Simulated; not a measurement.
# Ca2H3F (built on the sites of a database entry of Ca2H3Br): phonon inputs changed, part 3 of 3

Which inputs matter for the phonons of Ca2H3F (built on the sites of a database entry of Ca2H3Br), and which break the run?

DFT RPBE, scalar-relativistic, plane waves, PAW.

So far, highest frequency on the path or at a solved wavevector (cm⁻¹): step 3 (the dispersion) 1247.

The structure was built from a prototype and need not be the compound's stable phase.

## 5. Test: response accuracy low

The change under test: response accuracy low. The key sets when the response loops end. Against the base run the input also has a 2×2×2 q mesh, its own field response in place of the typed tensors and a 10×10×4 k mesh.

input.yaml

```yaml
crystal:
  lattice:
    - [3.78546522, 2.8981e-06, 0.0]
    - [-1.8927351198, 3.2783075966, 0.0]
    - [0.0, 0.0, 5.9327754861]
  atoms:
    - { symbol: Ca, position: [0.6666666667, 0.3333333333, 0.2258894908] }
    - { symbol: Ca, position: [0.3333333333, 0.6666666667, 0.7741105092] }
    - { symbol: H, position: [0.6666666667, 0.3333333333, 0.8130531119] }
    - { symbol: H, position: [0.3333333333, 0.6666666667, 0.1869468881] }
    - { symbol: H, position: [0.0, 0.0, 0.0] }
    - { symbol: F, position: [0.0, 0.0, 0.5] }
kpoints:
  mp_grid: { grid: [10, 10, 4] }
hamiltonian:
  xc: rpbe
scf:
  occupations: { method: fixed }
output:
  eigenvalues: true
phonons:
  method: dfpt
  dielectric: true
  rigid_motions: translations
  qmesh: [2, 2, 2]
  temperatures: { t_max: 1000, t_step: 50 }
  qpath:
    path:
      - [[0.0, 0.0, 0.0], [0.5, 0.0, 0.0], [0.33333333, 0.33333333, 0.0], [0.0, 0.0, 0.0], [0.0, 0.0, 0.5], [0.5, 0.0, 0.5], [0.33333333, 0.33333333, 0.5], [0.0, 0.0, 0.5]]
      - [[0.5, 0.0, 0.5], [0.5, 0.0, 0.0]]
      - [[0.33333333, 0.33333333, 0.5], [0.33333333, 0.33333333, 0.0]]
    npoints: 10
  response_accuracy: low
```

Started as:

```console
$ dft run input.yaml --threads 8 --pin off --max-ram 14336MiB --backend cpu --events-out ev --progress --plain --runs-dir out
```

Numbers of over 12 decimals in the logs are rounded to 6 here.

The log of the run:

```text
[...]
Crystal: 6 atoms, lattice volume = 73.625 Å³
Basis set: ecut = 420 eV, 1459 PW (Γ), exchange–correlation on 54×54×80 points (8 copies of the dense FFT grid, shifted against one another)
Bands: 21, of which v1, the nominal top of the filled ones, is band 15 counted from 1 (14 counted from 0)
Symmetry: 12 space group operations
k-points: 117 of 400 (irreducible under 2 space group operations, time reversal used)
[...]
SCF iter   1: F=—  HF=-4505.511331 eV  |F-HF|=—  |Δ(HF+E_count)|=         —  Δρ=5.53e-3  dr2=2.03e-2  ethr=1.77e-3  ⟨swp⟩=4.1  Hψ=10566  notcnv=0  defer=308
[...]
SCF iter   9: F=-4505.509311 eV  HF=-4505.509311 eV  |F-HF|=6.55e-11  |Δ(HF+E_count)|=   1.34e-9  Δρ=3.10e-7  dr2=5.15e-11  ethr=1.00e-12  ⟨swp⟩=11.3  Hψ=19290  notcnv=0
SCF 1 converged in 9 iterations: F = -4505.509311 eV  dr2 = 5.15e-11
[...]
Bands: 16, of which v1, the nominal top of the filled ones, is band 15 counted from 1 (14 counted from 0)
k-points: 110 of 400 (irreducible under 4 space group operations)
[...]
Eigensolver: Dense (110 Hₖ)
SCF iter   1: F=—  HF=-4505.505606 eV  |F-HF|=—  |Δ(HF+E_count)|=         —  Δρ=3.15e-4  dr2=1.72e-5  ethr=1.00e-1
[...]
SCF iter   4: F=-4505.505619 eV  HF=-4505.505619 eV  |F-HF|=2.18e-8  |Δ(HF+E_count)|=   1.26e-6  Δρ=6.34e-6  dr2=2.60e-8  ethr=2.43e-9
SCF 1 converged in 4 iterations: F = -4505.505619 eV  dr2 = 2.60e-8
[...]
SCF converged after 9 iterations
Free energy (F): -4505.509311 eV
[...]
Internal energy: -4505.509311 eV  (E = F + TS)
E sigma→0 (E₀):  -4505.509311 eV
Fermi energy:    7.114065 eV
[...]
--- Band table (eV; the first three rows and the last of 117) ---
  k-point 0: bands = [... 11 lower, 1.4187, 1.4187, 3.7460, 6.7798, 9.9933, 10.0748, 10.0748, 10.1966, ... 2 higher]
  k-point 1: bands = [... 11 lower, 1.4166, 1.5754, 3.4652, 6.9193, 9.5417, 9.8763, 9.8763, 10.3141, ... 2 higher]
  k-point 2: bands = [... 11 lower, 1.4144, 2.2351, 2.9638, 7.1141, 9.0408, 9.7475, 9.7475, 10.4134, ... 2 higher]
  k-point 116: bands = [... 11 lower, 1.2408, 2.9338, 3.7315, 4.2590, 9.4139, 9.7636, 10.3623, 10.8358, ... 2 higher]
[...]
ASR residual: 3.117e-4 → 0.000e0 eV/Å²; symmetrization residual: 7.880e-5 eV/Å²
  ASR residual per site (eV/Å²): 1.65e-4 1.65e-4 4.09e-5 4.09e-5 2.15e-5 3.12e-4
[...]
ε∞ (high-frequency dielectric tensor):
        4.373257    -0.000000    -0.000000
       -0.000000     4.373257    -0.000000
        0.000000    -0.000000     3.498989
  ε⁰ (static dielectric tensor: ions relaxed, cell fixed):
       28.131048     0.000000     0.000000
        0.000000    28.131048    -0.000000
        0.000000    -0.000000    30.229111
  ε⁰ − ε∞ (ionic part):
       23.757791     0.000000     0.000000
        0.000000    23.757791    -0.000000
        0.000000    -0.000000    26.730122
[...]
Born effective charges Z* (e; rows j = field, columns β = displacement):
    site 0:
         2.32410   -0.00000    0.00000
        -0.00000    2.32410   -0.00000
        -0.00000   -0.00000    2.00113
    site 1:
         2.32410   -0.00000    0.00000
        -0.00000    2.32410   -0.00000
        -0.00000   -0.00000    2.00113
    site 2:
        -1.01890    0.00000   -0.00000
         0.00000   -1.01890    0.00000
        -0.00000    0.00000   -0.79834
    site 3:
        -1.01890    0.00000   -0.00000
         0.00000   -1.01890    0.00000
        -0.00000    0.00000   -0.79834
    site 4:
        -1.25394    0.00000   -0.00000
         0.00000   -1.25394    0.00000
        -0.00000    0.00000   -0.69241
    site 5:
        -1.35646    0.00000   -0.00000
         0.00000   -1.35646    0.00000
         0.00000    0.00000   -1.71318
  Z* charge neutrality: 1.226e-3 e pre-enforcement
  solved inside a basis spanned on kpoints, on 10×10×4 k-points, its susceptibility summed on 14×14×8: ε∞ is read to err by 1.2e-2, Z* by 1.3e-2 e (field_mesh: kpoints solves on kpoints); Z* is corrected for what the basis lacks
  optical modes at Γ without the LO–TO term, one row a degenerate level:
      ω (cm⁻¹)  modes    IR ((D/Å)²/amu)
         93.00      2            10.5526
        128.91      1            14.1085
        138.03      2             0.0000
        194.41      1             0.0000
        581.13      2           131.1792
        651.52      1            26.5550
        727.62      1             0.0000
        830.36      1             7.6586
       1123.40      2             0.0000
       1152.88      2            42.1946
  optical modes at Γ + LO–TO along q̂ = [1.0000, 0.0000, 0.0000]:
      ω (cm⁻¹)  modes    IR ((D/Å)²/amu)
         93.00      1             5.2763
        128.91      1            14.1085
        138.03      2             0.0000
[...]
optical modes at Γ + LO–TO along q̂ = [0.0000, 1.0000, 0.0000]:
      ω (cm⁻¹)  modes    IR ((D/Å)²/amu)
[...]
1152.88      1            21.0973
       1246.77      1            49.3119
  optical modes at Γ + LO–TO along q̂ = [0.0000, 0.0000, 1.0000]:
      ω (cm⁻¹)  modes    IR ((D/Å)²/amu)
         93.00      2            10.5526
        138.03      2             0.0000
        194.41      1             0.0000
        288.78      1             4.2745
        581.13      2           131.1792
        727.62      1             0.0000
        763.44      1             8.2139
        929.74      1            35.8338
       1123.40      2             0.0000
       1152.88      2            42.1946
--- Phonons (arbitrary-q DFPT): 4 irreducible q on the 2×2×2 mesh ---
[...]
interpolated dispersion: 94 rows × 18 modes
[...]
```

The job ended after 1.7 min (8 threads of Arm Neoverse V2, shared host; peak memory 1.1 GiB).

This step gave:

```
gap on the k-mesh                                     : 1.720 eV
sum-rule residual before enforcement                  : 3.12e-4 eV/Å²
miss of the charge sum rule                           : 0.001226 e
estimated error of the dielectric tensor              : 0.01164
estimated error of the Born charges                   : 0.01325 e
lowest frequency on the path                          : -192.2 cm⁻¹
lowest optical zone-centre mode                       : 93 cm⁻¹
largest Born charge (third of the trace)              : 2.216 e
lowest mode on the q mesh (acoustic modes at Γ apart) : -192.2 cm⁻¹
```

Frequencies (cm⁻¹) solved at each irreducible wavevector; negative means imaginary. Frequencies by wavevector, by row:

| q in reciprocal lattice units | star | mode 1 | mode 2 | mode 3 | mode 4 | mode 16 | mode 17 | mode 18 |
| --- | --- | --- | --- | --- | --- | --- | --- | --- |
| 0 0 0 | 1 | 0 | 0 | 0 | 93 | 1123 | 1153 | 1153 |
| 0 0 -0.5 | 1 | 67.7 | 67.7 | 87.1 | 87.1 | 1122 | 1154 | 1154 |
| 0 -0.5 0 | 3 | -192.2 | -63.4 | 111.3 | 130.4 | 1150 | 1193 | 1195 |
| 0 -0.5 -0.5 | 3 | -106.6 | -49.8 | 105.5 | 108.5 | 1149 | 1183 | 1201 |

Without the LO-TO term. Patterns of degenerate modes are one choice out of their space. The modes at Γ (shares of kinetic energy by element, %):

| mode | frequency (cm⁻¹) | symmetry | Ca % | H % | F % |
| --- | --- | --- | --- | --- | --- |
| 1 | 0.0 | acoustic | 78 | 3 | 19 |
| 2 | 0.0 | acoustic | 78 | 3 | 19 |
| 3 | 0.0 | acoustic | 78 | 3 | 19 |
| 4 | 93.0 | Eu | 19 | 0 | 81 |
| 5 | 93.0 | Eu | 19 | 0 | 81 |
| 6 | 128.9 | A2u | 21 | 3 | 76 |
| 7 | 138.0 | Eg | 99 | 1 | 0 |
| 8 | 138.0 | Eg | 99 | 1 | 0 |
| 9 | 194.4 | A1g | 97 | 3 | 0 |
| 10 | 581.1 | Eu | 2 | 98 | 0 |
| 11 | 581.1 | Eu | 2 | 98 | 0 |
| 12 | 651.5 | A2u | 0 | 95 | 4 |
| 13 | 727.6 | A1g | 3 | 97 | 0 |
| 14 | 830.4 | A2u | 0 | 98 | 1 |
| 15 | 1123.4 | Eg | 1 | 99 | 0 |
| 16 | 1123.4 | Eg | 1 | 99 | 0 |
| 17 | 1152.9 | Eu | 1 | 99 | 0 |
| 18 | 1152.9 | Eu | 1 | 99 | 0 |

With response accuracy low the modes at Γ move by less than 0.1 cm⁻¹.

## 6. Results

| Property | Result |
| --- | --- |
| highest optical mode at the zone centre (no LO-TO term), base | 1153 cm⁻¹ |
| lowest optical zone-centre mode, base | 93.0 cm⁻¹ |
| highest optical mode at the zone centre (no LO-TO term), response accuracy low | 1153 cm⁻¹ |
| lowest optical zone-centre mode, response accuracy low | 93.0 cm⁻¹ |

**Reading.** Of the tests that ran, the largest move (130.7 cm⁻¹) comes with looser force threshold. With finite displacements and looser force threshold in place of linear response, the modes at Γ move by up to 130.7 cm⁻¹, and the result is not to be trusted. With response accuracy low the modes at Γ move by less than 0.1 cm⁻¹. The base run itself has imaginary modes: it ran to its end, but the structure is not a minimum. The program warns that the interpolation holds no quadrupole term, so branches close to Γ can be off in this crystal. The starting cell was built on a prototype and not taken from a measurement, so the phase need not exist. These are harmonic frequencies at zero temperature: anharmonic shifts, linewidths and thermal expansion are left out.

[Logs are printed without paths, hosts, clocks, repeated set-up lines and the standing remarks that a program may print on its own settings, such as how far it seeks lower states.]

[Hosts, paths, dates, database ids (printed as entryN), source tags and the programs' standing remarks are cut or masked in the printed files.]
